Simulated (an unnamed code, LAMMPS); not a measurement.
# Glassy 62GeO2-38BaO (mol %) (76 atoms): cost and accuracy of settings, part 2 of 3

One fixed geometry of glassy 62GeO2-38BaO (mol %) (76 atoms) is solved on a ladder of settings. A setting counts as converged where the r.m.s. difference of forces stays under 1 % of the r.m.s. force.

unnamed code; Kohn-Sham DFT, PBE, PAW (set soft_2), plane waves.

The cell: 18 Ge, 11 Ba and 47 O. The quench rate of 20 K/ps is orders of magnitude faster than experiment. The network of bonds at the start is that of the classical potential that made the cell. Only the Γ point is sampled in the main run, in a cell whose shortest periodic width is 11 Å. No spin–orbit coupling is included.

So far. Step 4 (K-mesh 2×2×2): Forces differ from the reference by 7.8 meV/Å r.m.s., 0.74 % of their size, within a tolerance of 1 %; the energy by -2.6 meV/atom. It took 75 s and 9 cycles; the reference's time can't be set against it, since the two runs asked for unlike analyses.

### Step 5. Functional revPBE

This functional strengthens the gradient correction of exchange, which tends to weaken binding against PBE.

This step: Kohn-Sham DFT, revPBE, PAW (set soft_2), plane waves (unnamed code).

Contents of input.yaml:

```yaml
crystal:
  lattice:
    - [10.76622, 0.0, 0.0]
    - [0.0, 10.76622, 0.0]
    - [0.0, 0.0, 10.76622]
  atoms:
    [... the 76 atom lines of step 3 ...]
kpoints:
  mp_grid: { grid: [1, 1, 1] }
hamiltonian:
  xc: revpbe
scf:
  occupations: { method: gaussian, width: 0.025 }
output:
  forces: true
  stress: true
  populations: intrinsic
  dos:
    method: { smearing: { sigma: 0.15 } }
    de: 0.1
    projected: { site_lists: { Ba: [Ba], Ge: [Ge], O: [O] } }
  eigenvalues: true
```

Run with:

```bash
> dft run input.yaml --threads 4 --pin off --max-ram 8192MiB --backend cpu --events-out ev --progress --plain --runs-dir out
```

Numbers of over 12 decimals in the logs are rounded to 6 here.

The log of the run:

```text
[...]
Crystal: 76 atoms, lattice volume = 1247.929 Å³
Basis set: ecut = 420 eV, 24303 PW (Γ), exchange–correlation on 144×144×144 points (8 copies of the dense FFT grid, shifted against one another)
Bands: 398, of which v1, the nominal top of the filled ones, is band 322 counted from 1 (321 counted from 0)
Symmetry: 1 space group operations
[...]
k-points: 1
[...]
SCF iter   1: F=—  HF=-169662.042511 eV  |F-HF|=—  |Δ(HF+E_count)|=         —  Δρ=4.16e-3  dr2=2.26e-1  ethr=1.77e-3  ⟨swp⟩=6.0  Hψ=1705  notcnv=0  defer=53
[...]
SCF iter   9: F=—  HF=-169662.024336 eV  |F-HF|=—  |Δ(HF+E_count)|=   9.90e-7  Δρ=2.98e-6  dr2=1.07e-7  ethr=2.46e-10  ⟨swp⟩=2.0  Hψ=627  notcnv=0  defer=71
SCF iter  10: F=-169662.024336 eV  HF=-169662.024336 eV  |F-HF|=3.65e-8  |Δ(HF+E_count)|=   3.19e-7  Δρ=1.28e-6  dr2=2.09e-8  ethr=1.55e-11  ⟨swp⟩=13.0  Hψ=2517  notcnv=0
SCF 1 converged in 10 iterations: F = -169662.024336 eV  dr2 = 2.09e-8
[...]
SCF converged after 10 iterations
Free energy (F): -169662.024336 eV
[...]
Internal energy: -169662.024336 eV  (E = F + TS)
E sigma→0 (E₀):  -169662.024336 eV
Fermi energy:    7.591831 eV
[...]
Σ components = -169662.024336   (vs F -169662.024336, Δ=0.00e0)
--- Forces (eV/Å), atoms counted from 1 ---
  atom   1  Ge    -0.24331462     1.41590706    -0.24114201
  atom   2  Ge    -0.15490042     0.28359595    -0.66556920
  atom   3  Ge    -0.14241369     0.95627911     0.39680463
  atom   4  Ge    -0.18651183    -0.63713165     0.11809316
[...]
atom  76  O      0.03825333    -0.51267411     1.69172306
  max |Σ_I F_I| component: 6.61e-5 eV/Å
--- Stress (GPa, compression-positive) ---
        7.461165      -0.588743      -0.224034
       -0.588743       8.795456      -0.285182
       -0.224035      -0.285182      10.105679
  P = ⅓ Tr σ = 8.7874 GPa (87.874 kbar)
--- Band table (eV) ---
[...]
--- intrinsic populations: 76 sites ---
  site symbol       q [e]
     0     Ge     12.4983
     1     Ge     12.5521
     2     Ge     12.5293
[...]
75      O      6.9142
  spilling = 0.000000 (of n_electrons = 644.000000)
```

Elapsed: 9.2 s, on 4 threads of Intel Xeon 6975P-C (Granite Rapids), shared host; peak memory 1.7 GiB; 33 s of CPU time.

Forces differ from the reference by 47 meV/Å r.m.s., 4.5 % of their size; the pressure by +2.3 GPa and the gap by +0.10 eV.

### Step 6. R2SCAN+rVV10 (500 eV)

The model changes to r2SCAN+rVV10: the semilocal functional is swapped along with the treatment of dispersion, so the differences belong to both. Besides, the cutoff goes from 420 to 500 eV.

This step: Kohn-Sham DFT, r2SCAN+rVV10, PAW (set soft_2), plane waves (unnamed code).

input.yaml: that of step 5 with these lines changed.

```diff
@@ -10,3 +10,4 @@
 hamiltonian:
-  xc: revpbe
+  xc: r2scan
+  dispersion: rvv10
 scf:
@@ -16,3 +17,3 @@
   stress: true
-  populations: intrinsic
+  populations: true
   dos:
```

The log of the run:

```text
[...]
Crystal: 76 atoms, lattice volume = 1247.929 Å³
Basis set: ecut = 500 eV, 31559 PW (Γ), exchange–correlation on 360×360×360 points (64 copies of the dense FFT grid, shifted against one another)
Bands: 398, of which v1, the nominal top of the filled ones, is band 322 counted from 1 (321 counted from 0)
Symmetry: 1 space group operations
[...]
k-points: 1
[... 4 lines on functional and potentials left out ...]
rVV10 density: all electrons in the spheres
[...]
SCF iter   1: F=—  HF=-169764.413359 eV  |F-HF|=—  |Δ(HF+E_count)|=         —  Δρ=8.06e-3  dr2=6.50e-1  dr2_τ=3.65e0  ethr=1.77e-3  ⟨swp⟩=6.0  Hψ=1733  notcnv=0  defer=57
[...]
SCF iter   9: F=—  HF=-169766.000567 eV  |F-HF|=—  |Δ(HF+E_count)|=   3.94e-8  Δρ=3.22e-6  dr2=1.30e-7  dr2_τ=1.18e-8  ethr=1.44e-10  ⟨swp⟩=2.0  Hψ=562  notcnv=0  defer=70
SCF iter  10: F=-169766.000567 eV  HF=-169766.000567 eV  |F-HF|=4.69e-9  |Δ(HF+E_count)|=   7.77e-9  Δρ=9.07e-7  dr2=1.02e-8  dr2_τ=1.00e-9  ethr=1.55e-11  ⟨swp⟩=14.0  Hψ=2243  notcnv=0
SCF 1 converged in 10 iterations: F = -169766.000567 eV  dr2 = 1.02e-8
[...]
SCF converged after 10 iterations
Free energy (F): -169766.000567 eV
[...]
Internal energy: -169766.000567 eV  (E = F + TS)
E sigma→0 (E₀):  -169766.000567 eV
Fermi energy:    7.231734 eV
[...]
Σ components = -169766.000567   (vs F -169766.000567, Δ=0.00e0)
--- Forces (eV/Å), atoms counted from 1 ---
  atom   1  Ge    -0.13211412     1.60702265    -0.22065166
  atom   2  Ge    -0.17102255     0.26473605    -0.59749216
  atom   3  Ge    -0.20097420     0.85652072     0.39937232
  atom   4  Ge    -0.25898843    -0.75662099     0.05116093
[...]
atom  76  O      0.03775999    -0.55940698     1.37945336
  max |Σ_I F_I| component: 3.12e-5 eV/Å
--- Stress (GPa, compression-positive) ---
       -0.213018      -0.646601      -0.289471
       -0.646595       1.206531      -0.263193
       -0.289470      -0.263194       2.587598
  P = ⅓ Tr σ = 1.1937 GPa (11.937 kbar)
--- Band table (eV) ---
[...]
--- Löwdin populations: 76 sites ---
  site symbol       q [e]
     0     Ge     12.4237
     1     Ge     12.4781
     2     Ge     12.4582
[...]
75      O      6.8636
  spilling = 0.007959 (of n_electrons = 644.000000)
```

The job ended after 79 s (4 threads; peak memory 4.5 GiB; 5.2 min of CPU time).

Keys that differ from the reference: hamiltonian.dispersion = "rvv10" and hamiltonian.xc = "r2scan".

Forces differ from the reference by 196 meV/Å r.m.s., 19 % of their size; the pressure by -5.3 GPa and the gap by +0.53 eV. It took 79 s and 10 cycles; the reference's time can't be set against it, since the two runs asked for unlike analyses.

### Step 7. Cutoff 200 eV

The basis is cut, and this run measures the price in accuracy. It goes from 420 to 200 eV.

This step: Kohn-Sham DFT, PBE, PAW (set soft_2), plane waves (unnamed code).

input.yaml, the sections that differ from step 6:

```yaml
hamiltonian:
  xc: pbe
output:
  forces: true
  stress: true
  populations: true
  dos:
    method: { smearing: { sigma: 0.08 } }
    de: 0.1
    projected: { site_lists: { Ba: [Ba], Ge: [Ge], O: [O] } }
  eigenvalues: true
basis:
  ecutwfc: "200 eV"
# crystal, kpoints, scf: as in step 6
```

The log of the run:

```text
Warning: basis.ecutwfc = 200 eV is below the records' recommended 420 eV, and the density's cutoff is lower with it unless basis.ecutrho_ratio is high enough to keep the records' density cutoff: compare with a run at a higher cutoff
[...]
Crystal: 76 atoms, lattice volume = 1247.929 Å³
Basis set: ecut = 200 eV, 8121 PW (Γ), exchange–correlation on 100×100×100 points (8 copies of the dense FFT grid, shifted against one another)
Bands: 398, of which v1, the nominal top of the filled ones, is band 322 counted from 1 (321 counted from 0)
Symmetry: 1 space group operations
[...]
k-points: 1
[...]
SCF iter   1: F=—  HF=-169055.822086 eV  |F-HF|=—  |Δ(HF+E_count)|=         —  Δρ=1.21e-1  dr2=7.61e1  ethr=1.77e-3  ⟨swp⟩=6.0  Hψ=1702  notcnv=0  defer=16
[...]
SCF iter  11: F=-169003.327659 eV  HF=-169003.327659 eV  |F-HF|=2.94e-9  |Δ(HF+E_count)|=   1.38e-6  Δρ=2.57e-6  dr2=7.59e-8  ethr=1.55e-11  ⟨swp⟩=12.0  Hψ=1839  notcnv=0
SCF 1 converged in 11 iterations: F = -169003.327659 eV  dr2 = 7.59e-8
[...]
SCF converged after 11 iterations
Free energy (F): -169003.327659 eV
[...]
Internal energy: -169003.327659 eV  (E = F + TS)
E sigma→0 (E₀):  -169003.327659 eV
Fermi energy:    7.248705 eV
[...]
--- Forces (eV/Å), atoms counted from 1 ---
  atom   1  Ge     0.23712344     1.37288602    -0.20263210
  atom   2  Ge    -0.15668351     0.43214438    -0.80063820
  atom   3  Ge    -0.16640261     0.84990733     0.32186818
  atom   4  Ge    -0.21005930    -0.79601906     0.05202903
  atom   5  Ge     1.33040597    -0.70993033     0.13849354
  atom   6  Ge    -0.47789701     0.65532250     0.01584105
  atom   7  Ge    -0.02181916    -0.76598308     1.56086439
  atom   8  Ge    -0.83810014    -0.74691111    -0.09650470
  atom   9  Ge     1.89466775    -0.24009085    -0.47659508
  atom  10  Ge    -0.60066851     0.52221145     0.08146696
  atom  11  Ge     1.21114082    -0.14018112    -0.31827589
  atom  12  Ge     0.09059760    -0.56719639    -0.49441165
  atom  13  Ge     0.32635555    -0.77157429     0.50946572
  atom  14  Ge     1.52653528     1.78633165     1.63271186
[...]
atom  75  O      0.56815033     1.65590658     1.96181395
  atom  76  O     -0.00351517    -0.65506698     1.77191787
  max |Σ_I F_I| component: 5.09e-4 eV/Å
--- Stress (GPa, compression-positive) ---
        6.263865      -0.307958      -0.819489
       -0.307958       8.068087       0.003600
       -0.819489       0.003600       8.179147
  P = ⅓ Tr σ = 7.5037 GPa (75.037 kbar)
--- Band table (eV) ---
[...]
--- Löwdin populations: 76 sites ---
  site symbol       q [e]
     0     Ge     12.4437
     1     Ge     12.4889
     2     Ge     12.4676
[...]
75      O      6.8664
  spilling = 0.007612 (of n_electrons = 644.000000)
```

Elapsed: 4.2 s, on 4 threads; peak memory 0.86 GiB; 15 s of CPU time.

The program notes that the cutoff lies under the one recommended for these potentials.

Forces differ from the reference by 290 meV/Å r.m.s., 27 % of their size, far over a tolerance of 1 %; the energy by +5929 meV/atom, the pressure by +1.0 GPa and the gap by -0.53 eV. The setting is coarser than the default on purpose.

### Step 8. Functional HSE06

HSE06 mixes in a quarter of exact exchange at short range, which counters self-interaction, at a higher cost.

This step: Kohn-Sham DFT, HSE06, PAW (set soft_2), plane waves (unnamed code).

input.yaml, the sections that differ from step 7:

```yaml
hamiltonian:
  xc: hse06
output:
  forces: true
  stress: true
  populations: intrinsic
  dos:
    method: { smearing: { sigma: 0.15 } }
    de: 0.1
    projected: { site_lists: { Ba: [Ba], Ge: [Ge], O: [O] } }
  eigenvalues: true
# crystal, kpoints, scf: as in step 7
# basis: removed
```

The log of the run:

```text
Warning: output.stress: scf.convergence.dr2_threshold = 1e-7 eV (the SCF's general default) is looser than the 1.6e-9 eV advised for a printed stress (1e-10 eV for each atom of the cell: 76, of which 16 are counted). What an SCF threshold leaves in a stress goes as its square root, and in the free energy as the threshold itself, and one threshold admits the most on a small cell: [...]
Warning: output.stress: scf.exx.energy_threshold = 1e-6 eV is looser than the 1.6e-7 eV advised for a stress under a hybrid functional (1e-8 eV for each atom of the cell: 76, of which 16 are counted). Every SCF of the exchange loop can meet its threshold on dr2 while the loop round them stops early: [...]
exact exchange: scf.exx.singularity resolves to wigner_seitz, which cuts the screened interaction at the faces of the exchange supercell's Wigner-Seitz cell, so that each pair interacts once, at the shortest of its separations (the periodic images that this leaves out come, [...]
[...]
Crystal: 76 atoms, lattice volume = 1247.929 Å³
Basis set: ecut = 420 eV, 24303 PW (Γ), exchange–correlation on 144×144×144 points (8 copies of the dense FFT grid, shifted against one another)
Bands: 398, of which v1, the nominal top of the filled ones, is band 322 counted from 1 (321 counted from 0)
Symmetry: 1 space group operations
[...]
k-points: 1
[...]
SCF iter   1: F=—  HF=-169454.000053 eV  |F-HF|=—  |Δ(HF+E_count)|=         —  Δρ=2.36e-3  dr2=7.11e-2  ethr=1.77e-3  ⟨swp⟩=19.0  Hψ=2278  notcnv=0
[...]
SCF iter   4: F=—  HF=-169454.031094 eV  |F-HF|=—  |Δ(HF+E_count)|=   3.32e-3  Δρ=3.52e-4  dr2=1.09e-3  ethr=4.94e-7  ⟨swp⟩=5.0  Hψ=915  notcnv=0  defer=5
SCF iter   5: F=-169454.031560 eV  HF=-169454.031492 eV  |F-HF|=6.85e-5  |Δ(HF+E_count)|=   3.98e-4  Δρ=9.68e-5  dr2=6.85e-5  ethr=1.68e-7  ⟨swp⟩=6.0  Hψ=895  notcnv=0  defer=4
SCF 1 stopped early in 5 iterations: F = -169454.031560 eV  dr2 = 6.85e-5
[...]
Exchange kernel: α = 0.2500, screened, ω = 0.2079 Å⁻¹, Wigner–Seitz truncation, v(0) = 939.3237 eV·Å³, q-mesh 1×1×1, nearest image of the exchange supercell L = 10.77 Å, pair-density grid 54×54×54, without the augmentation charges, whose exchange is taken in its separable form (sized by the pseudopotential files, [...]
Frozen-core exchange: fock
SCF iter   1: F=—  HF=-169517.006550 eV  |F-HF|=—  |Δ(HF+E_count)|=         —  Δρ=9.69e-3  dr2=8.50e-1  ethr=1.06e-7  ⟨swp⟩=20.0  Hψ=2765  notcnv=0
[...]
SCF iter   6: F=—  HF=-169516.890886 eV  |F-HF|=—  |Δ(HF+E_count)|=   1.71e-3  Δρ=3.16e-4  dr2=1.43e-3  ethr=1.06e-7  ⟨swp⟩=5.0  Hψ=1174  notcnv=0
SCF iter   7: F=-169516.890474 eV  HF=-169516.890528 eV  |F-HF|=5.41e-5  |Δ(HF+E_count)|=   3.58e-4  Δρ=6.52e-5  dr2=7.47e-5  ethr=1.06e-7  ⟨swp⟩=4.0  Hψ=860  notcnv=0
SCF 2 stopped early in 7 iterations: F = -169516.890474 eV  dr2 = 7.47e-5
  Residual-converged pass: ⟨swp⟩=4.0  Hψ=1361  notcnv=0  max |occ|·‖R‖ = 6.0e-6 eV (tolerance 6.7e-6 eV)  dr2=6.81e-5  dr2_onsite=2.04e-6  max |Δocc| = 0.0e0
hybrid outer 1: dexx = +2.928e-1 eV, tail = 1.23e-3 eV
[...]
Frozen-core exchange: fock
SCF iter   1: F=—  HF=-169516.887586 eV  |F-HF|=—  |Δ(HF+E_count)|=         —  Δρ=5.60e-5  dr2=2.46e-5  ethr=9.54e-7  ⟨swp⟩=16.0  Hψ=1055  notcnv=0
[...]
SCF iter   5: F=—  HF=-169516.887633 eV  |F-HF|=—  |Δ(HF+E_count)|=   9.77e-8  Δρ=1.27e-6  dr2=2.40e-8  ethr=6.28e-11  ⟨swp⟩=6.0  Hψ=934  notcnv=0  defer=4
SCF iter   6: F=-169516.887633 eV  HF=-169516.887633 eV  |F-HF|=9.90e-10  |Δ(HF+E_count)|=   3.14e-9  Δρ=5.25e-7  dr2=7.48e-9  ethr=2.66e-12  ⟨swp⟩=6.0  Hψ=907  notcnv=0  defer=1
SCF 3 converged in 6 iterations: F = -169516.887633 eV  dr2 = 7.48e-9
[...]
hybrid outer 2: dexx = +1.527e-5 eV, tail = 2.11e-7 eV, Δε = 4.68e-3 eV (about 8.39e-5 eV left of the loop's levels), ΔF = 5.52e-3 eV/Å (tail 4.75e-4)
[...]
Frozen-core exchange: fock
SCF iter   1: F=—  HF=-169516.887631 eV  |F-HF|=—  |Δ(HF+E_count)|=         —  Δρ=1.62e-6  dr2=1.97e-8  ethr=1.64e-10  ⟨swp⟩=20.0  Hψ=1429  notcnv=8
[...]
SCF iter   2: F=-169516.887631 eV  HF=-169516.887631 eV  |F-HF|=9.02e-10  |Δ(HF+E_count)|=   3.84e-9  Δρ=3.56e-7  dr2=1.97e-9  ethr=2.76e-12  ⟨swp⟩=5.0  Hψ=950  notcnv=0  defer=1
SCF 4 converged in 2 iterations: F = -169516.887631 eV  dr2 = 1.97e-9
[...]
hybrid SCF converged: 3 outer / 15 inner (+5 warm-up), last move |dexx| = 6.27e-9 eV, tail = 4.30e-9 eV
Stability not checked: this state was not tested for a lower state beside it, because the functional holds exact exchange (a hybrid, or Hartree-Fock), whose exchange loop this test does not read (fock_operator; see scf.lower_state_search)
Free energy (F): -169516.887631 eV
Frozen-core exchange: fock
[...]
Internal energy: -169516.887631 eV  (E = F + TS)
E sigma→0 (E₀):  -169516.887631 eV
Fermi energy:    7.036256 eV
[...]
Σ components = -169516.887631   (vs F -169516.887631, Δ=0.00e0)
--- Forces (eV/Å), atoms counted from 1 ---
  atom   1  Ge    -0.08951610     1.67379318    -0.19097144
  atom   2  Ge    -0.12485174     0.26986236    -0.65872051
  atom   3  Ge    -0.26938418     0.85152516     0.42661250
  atom   4  Ge    -0.25150085    -0.78778669     0.02645458
[...]
atom  76  O      0.03922642    -0.59415875     1.34356659
  max |Σ_I F_I| component: 7.39e-5 eV/Å
--- Stress (GPa, compression-positive) ---
        0.460600      -0.699960      -0.324297
       -0.699960       2.162257      -0.185648
       -0.324297      -0.185648       3.334993
  P = ⅓ Tr σ = 1.9860 GPa (19.860 kbar)
--- Band table (eV) ---
[...]
--- intrinsic populations: 76 sites ---
  site symbol       q [e]
     0     Ge     12.4213
     1     Ge     12.4801
     2     Ge     12.4590
[...]
75      O      6.9459
  spilling = 0.000000 (of n_electrons = 644.000000)
```

Elapsed: 2.9 min, on 4 threads; peak memory 4.2 GiB; 11 min of CPU time.

The program notes that the exchange threshold is loose for the stress and the SCF threshold is loose for the stress.

Forces differ from the reference by 242 meV/Å r.m.s., 23 % of their size; the pressure by -4.5 GPa and the gap by +1.7 eV. It took 2.9 min and 20 cycles; the reference's time can't be set against it, since the two runs asked for unlike analyses.

Read from the output:

- free energy: -169516.8876 eV
- free energy per atom: -2230.4854 eV/atom
- SCF cycles: 20
- pressure: 1.986 GPa
- r.m.s. force component: 0.8818 eV/Å
- longest force: 2.591 eV/Å
- Fermi energy: 7.036 eV
- gap (highest filled to lowest empty level): 3.976 eV

Length of the force by element and coordination:

| element | coordination | atoms | mean length of the force (eV/Å) | spread | least | most |
| --- | --- | --- | --- | --- | --- | --- |
| Ba | all | 11 | 0.769 | 0.225 | 0.437 | 1.26 |
| Ba | 6 | 2 | 0.754 | 0.317 | 0.437 | 1.07 |
| Ba | 7 | 5 | 0.861 | 0.205 | 0.656 | 1.26 |
| Ba | 8 | 3 | 0.714 | 0.0893 | 0.603 | 0.821 |
| Ba | 10 | 1 | 0.507 | 0 | 0.507 | 0.507 |
| Ge | all | 18 | 1.23 | 0.562 | 0.566 | 2.59 |
| Ge | 4 | 13 | 1.18 | 0.413 | 0.703 | 2.06 |
| Ge | 5 | 5 | 1.35 | 0.821 | 0.566 | 2.59 |
| O | all | 47 | 1.62 | 0.539 | 0.496 | 2.59 |
| O | 2 | 3 | 1.20 | 0.559 | 0.574 | 1.93 |
| O | 3 | 24 | 1.68 | 0.548 | 0.496 | 2.59 |
| O | 4 | 20 | 1.62 | 0.493 | 0.697 | 2.56 |

Intrinsic-atomic-orbital charges by element and coordination:

```
element  coordination  atoms  mean charge (e)  spread   least    most
     Ba           all     11             1.84  0.0133    1.82    1.86
     Ba             6      2             1.84  3.0e-4    1.84    1.84
     Ba             7      5             1.84  0.0152    1.82    1.86
     Ba             8      3             1.83   0.008    1.82    1.84
     Ba            10      1             1.86       0    1.86    1.86
     Ge           all     18             1.56  0.0344    1.51    1.64
     Ge             4     13             1.57  0.0385    1.51    1.64
     Ge             5      5             1.55   0.016    1.53    1.57
      O           all     47            -1.03   0.110   -1.23  -0.892
      O             2      3           -0.907  0.0129  -0.923  -0.892
      O             3     24            -1.03   0.106   -1.20  -0.905
      O             4     20            -1.05   0.111   -1.23  -0.906
```

Density of states as counts of states in windows of 1 eV (from the Fermi level), total and the larger projections:

```
from (eV)  to (eV)  total   O p  Ge p
      -10       -9    7.6   4.8   0.8
       -9       -8   11.4   8.0   2.0
       -8       -7   16.7  12.3   3.0
       -7       -6   31.4  24.5   3.9
       -6       -5   37.8  32.1   2.8
       -5       -4   49.8  45.7   1.4
       -4       -3   61.8  58.2   0.9
       -3       -2   44.1  42.1   0.4
       -2       -1    1.6   1.5   0.0
       -1        1    0.0   0.0   0.0
        1        2    0.7   0.1   0.0
        2        3    1.3   0.1   0.0
        3        4   10.7   1.1   1.1
        4        5   27.6   2.1   2.9
```

Between -26 and -10 eV lie 180 more states.

The stored curve holds about 442 of the 644 electrons; the rest, give or take the few that broadening carries across the Fermi level, lie in deeper levels below its range.

The levels nearest the highest filled one (over half full), pooled over k-points and spins:

```
level less the highest filled one (eV)  occupation
                                -0.354           2
                                -0.352           2
                                -0.326           2
                                -0.298           2
                                -0.235           2
                                     0           2
                                  3.98           0
                                  5.48           0
                                  5.58           0
                                  5.67           0
                                  5.77           0
                                  5.81           0
```

(Part 2 of 3 ends here.)

[Logs are printed without paths, hosts, clocks, repeated set-up lines and the standing remarks that a program may print on its own settings, such as how far it seeks lower states.]

[Hosts, paths, dates, database ids (printed as entryN), source tags and the programs' standing remarks are cut or masked in the printed files.]
